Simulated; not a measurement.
## WTe2/WTe2/WTe2 (multilayer of trigonal-prismatic sheets): the gap up the ladder of methods

Wanted: a ladder of band gaps for WTe2/WTe2/WTe2 (multilayer of trigonal-prismatic sheets), from density functionals to G0W0.

Program: an electronic-structure code. Level of theory: density functionals, hybrids and G0W0, plane waves, PAW. Results are calculated unless marked as measured.

This is a report of a sequence of runs, with most program output left out.

## 1. The starting structure

The cell holds 9 atoms: 3 W and 6 Te. Its edges and angles: a = 3.441 Å, b = 3.441 Å, c = 57.300 Å, α = 90.0°, β = 90.0°, γ = 120.0°. Regions: layer 1 (WTe2), 3 atoms (1 W and 2 Te); layer 2 (WTe2), 3 atoms (1 W and 2 Te); layer 3 (WTe2), 3 atoms (1 W and 2 Te). Vacuum lies along c.

The structure was relaxed with PBEsol-D3(BJ). The runs that relaxed it are not among those shown. Spin-orbit coupling is left out unless a step names it. The default PAW set here is soft_2. Its files were made with PBE. The Coulomb interaction is cut off across the vacuum.

## 2. PBEsol on the 6×6×1 mesh

Levels along a band path and on the mesh show where this functional puts the band edges.

This step: DFT, PBEsol, plane waves, PAW.

Contents of input.yaml:

```yaml
crystal:
  lattice:
    - [3.4405640781, 0.0, 0.0]
    - [-1.720282039, 2.979615895, 0.0]
    - [0.0, 0.0, 57.3]
  atoms:
    - { symbol: W, position: [0.3333333333, 0.6666666667, 0.3832128411] }
    - { symbol: Te, position: [0.6666666667, 0.3333333333, 0.4151189316] }
    - { symbol: Te, position: [0.6666666667, 0.3333333333, 0.3513639983] }
    - { symbol: W, position: [0.6666666667, 0.3333333333, 0.5] }
    - { symbol: Te, position: [0.3333333333, 0.6666666667, 0.5318395953] }
    - { symbol: Te, position: [0.3333333333, 0.6666666667, 0.4681604047] }
    - { symbol: W, position: [0.3333333333, 0.6666666667, 0.6167871589] }
    - { symbol: Te, position: [0.6666666667, 0.3333333333, 0.6486360017] }
    - { symbol: Te, position: [0.6666666667, 0.3333333333, 0.5848810684] }
  periodic: [true, true, false]
kpoints:
  mp_grid: { grid: [6, 6, 1] }
  band_path:
    path:
      - [0, 0, 0]
      - [0.5, 0, 0]
      - [0.3333333333333, 0.3333333333333, 0]
      - [0, 0, 0]
    npoints: 10
hamiltonian:
  xc: pbesol
scf:
  occupations: { method: fermi_dirac, width: 0.02 }
  n_extra_bands: 7
output:
  eigenvalues: true
  write_density: true
  write_potential: true
  elf: true
  volumetric_format: npy
```

Run with:

```console
$ dft run input.yaml --threads 3 --pin off --max-ram 92160MiB --backend cuda --events-out ev --progress --plain --runs-dir out --devices 1 --max-vram 13GiB
```

It took 8.5 s on 1 × NVIDIA H100 80GB HBM3 (shared by 6 runs) with 3 threads of AMD EPYC 7R13 (Zen 3), shared host; peak memory 1.1 GiB.

Numbers from this step:

```
filled bands                    : 69
gap                             : 0.7238 eV
valence top at                  : Γ
conduction bottom at            : k = (0.200, 0.200, 0.000)
least direct gap                : 1.190 eV
cell height                     : 57.3 Å
thickness between outer atoms   : 17.03 Å
ionisation potential (top face) : 4.517 eV
electron affinity (top face)    : 3.793 eV
```

Over mesh and path the gap is 0.724 eV, from k = Γ to k = (0.200, 0.200, 0.000). The least direct gap found is 1.190 eV, at k = (0.333, 0.333, 0.000). On the 6×6×1 mesh alone the same run gives 0.822 eV, so that mesh misses an edge of PBEsol: 0.822 − 0.724 = +0.098 eV. The program's warnings for this run: xc potential rough in thin density.

## 3. PBEsol+SOC on the 6×6×1 mesh

This run has two-component orbitals with spin-orbit coupling.

This step: DFT, PBEsol with spin-orbit coupling, plane waves, PAW.

input.yaml, as its differences from that of step 2:

```diff
@@ -20,7 +20,7 @@
     path:
-      - [0, 0, 0]
-      - [0.5, 0, 0]
-      - [0.3333333333333, 0.3333333333333, 0]
-      - [0, 0, 0]
-    npoints: 10
+      - [0.0, 0.0, 0.0]
+      - [0.5, 0.0, 0.0]
+      - [0.3333333333, 0.3333333333, 0.0]
+      - [0.2, 0.2, 0.0]
+    npoints: 1
 hamiltonian:
@@ -29,8 +29,7 @@
   occupations: { method: fermi_dirac, width: 0.02 }
-  n_extra_bands: 7
+  n_extra_bands: 14
+magnetization:
+  noncollinear: true
+  spin_orbit: true
 output:
   eigenvalues: true
-  write_density: true
-  write_potential: true
-  elf: true
-  volumetric_format: npy
```

The job ended after 16 s (1 × NVIDIA H100 80GB HBM3 (shared by 6 runs) with 3 threads; peak memory 1.3 GiB; 12 s of CPU time).

This step gave:

- gap: 0.6055 eV
- valence top at: Γ
- conduction bottom at: k = (0.200, 0.200, 0.000)
- least direct gap: 0.8768 eV
- cell height: 57.3 Å
- thickness between outer atoms: 17.03 Å
- ionisation potential (top face): 4.391 eV
- electron affinity (top face): 3.786 eV

Over mesh and listed points the gap is 0.606 eV, from k = Γ to k = (0.200, 0.200, 0.000). The least direct gap found is 0.877 eV, at k = (0.333, 0.333, 0.000). On the 6×6×1 mesh alone the same run gives 0.731 eV, so that mesh misses an edge of PBEsol+SOC: 0.731 − 0.606 = +0.125 eV. PBEsol+SOC against PBEsol: 0.606 − 0.724 = −0.118 eV, with the same mesh, set of files (read in its fully relativistic form for the spin-orbit run) and cutoff, and both edges at the same k points. The spin-orbit run sees mesh and listed points alone, so its gap is an upper bound: the coupling can move an edge off these points, the more so as this crystal has no centre of inversion, and the change over the zone, its sign included where it is small, is not known.

## 4. HSE06 on the 6×6×1 mesh

HSE06 mixes in a quarter of exact exchange at short range.

This step: DFT, HSE06, plane waves, PAW.

input.yaml, as its differences from that of step 3:

```diff
@@ -26,10 +26,11 @@
 hamiltonian:
-  xc: pbesol
+  xc: hse06
 scf:
-  occupations: { method: fermi_dirac, width: 0.02 }
-  n_extra_bands: 14
-magnetization:
-  noncollinear: true
-  spin_orbit: true
+  occupations: { method: fixed }
+  n_extra_bands: 7
 output:
   eigenvalues: true
+  write_density: true
+  write_potential: true
+  elf: true
+  volumetric_format: npy
```

Elapsed: 72 s, on 1 × NVIDIA H100 80GB HBM3 (shared by 6 runs) with 3 threads; peak memory 2.6 GiB; 1.9 min of CPU time.

This step gave:

```yaml
gap: 1.097 eV
valence_top_at: Γ
conduction_bottom_at: k = (0.200, 0.200, 0.000)
least_direct_gap: 1.606 eV
ionisation_potential_top_face: 4.721 eV
electron_affinity_top_face: 3.624 eV
exact_exchange_fraction: 0.25
```

Over mesh and listed points the gap is 1.097 eV, from k = Γ to k = (0.200, 0.200, 0.000). The least direct gap found is 1.606 eV, at k = (0.333, 0.333, 0.000). On the 6×6×1 mesh alone the same run gives 1.208 eV, so that mesh misses an edge of HSE06: 1.208 − 1.097 = +0.111 eV. HSE06 against PBEsol: 1.097 − 0.724 = +0.373 eV, with the same mesh, files and cutoff, and both edges at the same k points. The program's warnings for this run: xc potential rough in thin density.

## 5. G0W0@PBEsol, 9×9×1 mesh, 781 empty bands, screening to 70 eV

G0W0 replaces the xc potential by a self-energy built once from the orbitals of the start. Levels are corrected in the window of bands that the input names, at points of the mesh.

This step: G0W0 on PBEsol, plane waves, PAW.

input.yaml, as its differences from that of step 4:

```diff
@@ -17,20 +17,13 @@
 kpoints:
-  mp_grid: { grid: [6, 6, 1] }
-  band_path:
-    path:
-      - [0.0, 0.0, 0.0]
-      - [0.5, 0.0, 0.0]
-      - [0.3333333333, 0.3333333333, 0.0]
-      - [0.2, 0.2, 0.0]
-    npoints: 1
+  mp_grid: { grid: [9, 9, 1] }
 hamiltonian:
-  xc: hse06
+  xc: pbesol
 scf:
   occupations: { method: fixed }
-  n_extra_bands: 7
-output:
-  eigenvalues: true
-  write_density: true
-  write_potential: true
-  elf: true
-  volumetric_format: npy
+  convergence: { dr2_threshold: 1.0e-10 }
+gw:
+  n_empty_bands: 781
+  ecut_chi: 70.0
+  qp_bands: [v3, c3]
+  qp_kpoints: band_edges
+  screening: { model: contour_deformation }
```

Wall time 3.4 min (1 × NVIDIA H100 80GB HBM3 (shared by 6 runs) with 3 threads); peak memory 4.8 GiB.

Numbers from this step:

* bands summed: 850
* plane waves in the screening matrix: 817
* G0W0 gap over the corrected points: 1.119 eV
* k of the valence top: 0, 0, 0
* k of the conduction bottom: 0.2222, 0.2222, 0
* starting gap on the mesh: 0.8358 eV
* Z at the valence top: 0.7474
* Z at the conduction bottom: 0.7488
* least direct G0W0 gap over the corrected points: 1.474 eV

Over 10 of 12 irreducible mesh points the G0W0 gap is 1.119 eV, from k = Γ to k = (0.222, 0.222, 0.000). The PBEsol gap of this run on the mesh is 0.836 eV. The two states that bound the G0W0 gap lie that far apart at the start, so the correction of the gap is 1.119 − 0.836 = +0.283 eV. The program's warnings for this run: eigensolver not converged.

## 6. All levels together

Each gap is the least one over the points named; times are wall times on shared hosts, not benchmarks. A G0W0 time includes the run's own self-consistent start. Runs with listed points see these and the mesh alone, so an edge that moves elsewhere is missed. Rows marked * are further runs, not shown as steps, whose inputs differ from the G0W0 step on the same start in the columns given; solver thresholds can differ too.

| level | mesh | files, cutoff | bands summed, screening | points | gap (eV) | valence top | conduction bottom | least direct gap (eV) | time |
| --- | --- | --- | --- | --- | --- | --- | --- | --- | --- |
| PBEsol | 6×6×1 | soft_2 PAW, 420 eV | - | mesh and path | 0.724 | Γ | (0.200, 0.200, 0.000) | 1.190 | 8.5 s |
| PBEsol+SOC | 6×6×1 | soft_2 PAW, 420 eV | - | mesh and listed points | 0.606 | Γ | (0.200, 0.200, 0.000) | 0.877 | 16 s |
| HSE06 | 6×6×1 | soft_2 PAW, 420 eV | - | mesh and listed points | 1.097 | Γ | (0.200, 0.200, 0.000) | 1.606 | 72 s |
| G0W0@PBEsol* | 9×9×1 | soft_2 PAW, 420 eV | 381, 38 eV | 10 of 12 irreducible mesh points | 1.054 | Γ | (0.222, 0.222, 0.000) | 1.418 | 2.2 min |
| G0W0@PBEsol | 9×9×1 | soft_2 PAW, 420 eV | 850, 70 eV | 10 of 12 irreducible mesh points | 1.119 | Γ | (0.222, 0.222, 0.000) | 1.474 | 3.4 min |

## 7. Summary of results

```
PBEsol, over mesh and path                                            : 0.724 eV
PBEsol+SOC, over mesh and listed points                               : 0.606 eV
HSE06, over mesh and listed points                                    : 1.097 eV
G0W0@PBEsol (850 bands, 9×9×1), over 10 of 12 irreducible mesh points : 1.119 eV
known limits                                                          : finite bands, screening cutoff and k mesh; no spin-orbit coupling in G0W0; screening cutoff under 40 eV in some runs
```

In words: The rows run from 0.606 eV (PBEsol+SOC) to 1.119 eV (G0W0@PBEsol (850 bands, 9×9×1)). They differ in mesh, bands and screening cutoff of G0W0 and the points over which the gap was sought as well as in level, so only pairs that share these are like for like. PBEsol+SOC against PBEsol: 0.606 − 0.724 = −0.118 eV, with the same mesh, set of files (read in its fully relativistic form for the spin-orbit run) and cutoff, and both edges at the same k points. The spin-orbit run sees mesh and listed points alone, so its gap is an upper bound: the coupling can move an edge off these points, the more so as this crystal has no centre of inversion, and the change over the zone, its sign included where it is small, is not known. HSE06 against PBEsol: 1.097 − 0.724 = +0.373 eV, with the same mesh, files and cutoff, and both edges at the same k points. G0W0@PBEsol (850 bands, 9×9×1) moves the gap of its own start on the mesh by 1.119 − 0.836 = +0.283 eV, between the same two levels. Over mesh and path, PBEsol puts the conduction bottom at k = (0.200, 0.200, 0.000), where no G0W0 correction was computed. The G0W0 gap over the whole zone is therefore not known from this run; at its settings it can only be equal to or under the 1.119 eV found, and no correction is carried over from another point. For the start itself the gap is 0.724 eV over mesh and path and 0.836 eV on the mesh of the G0W0 run, in runs that differ in mesh (6×6×1 and 9×9×1). What spin-orbit coupling does to the G0W0 levels was not computed, so no sum with the G0W0 gap is formed. For G0W0@PBEsol: from 381 bands and 38 eV to 850 bands and 70 eV the gap moves by 1.119 − 1.054 = +0.065 eV; bands and screening cutoff rise together, so their parts are not told apart. Two runs can't test a law of convergence, so the limit is not known. For G0W0@PBEsol (850 bands, 9×9×1): the program's warnings for this run: eigensolver not converged. The G0W0 runs are scalar-relativistic. No pair of G0W0 runs that differ in the mesh alone is shown (9×9×1 is a supercell whose nearest images lie 31 Å apart), so the error from the mesh is not known here. G0W0 is shown with one set of atomic data (soft_2 PAW), so the error from the files is not known here. A screening cutoff under 40 eV is crude: G0W0@PBEsol with 381 bands at 38 eV.

[Paths, hosts, dates, memory and timing lines, banners, echoed tables and standing remarks are left out of the program output.]

[Logs are printed without paths, hosts, clocks, repeated set-up lines and the standing remarks that a program may print on its own settings, such as how far it seeks lower states.]

[Runs of the session that timed out or met a known fault of the program may be left out.]

[Cells called generated may have been cut or substituted from an entry of the Crystallography Open Database or the Materials Project.]

[Hosts, paths, dates, database ids (printed as entryN), source tags and the programs' standing remarks are cut or masked in the printed files.]
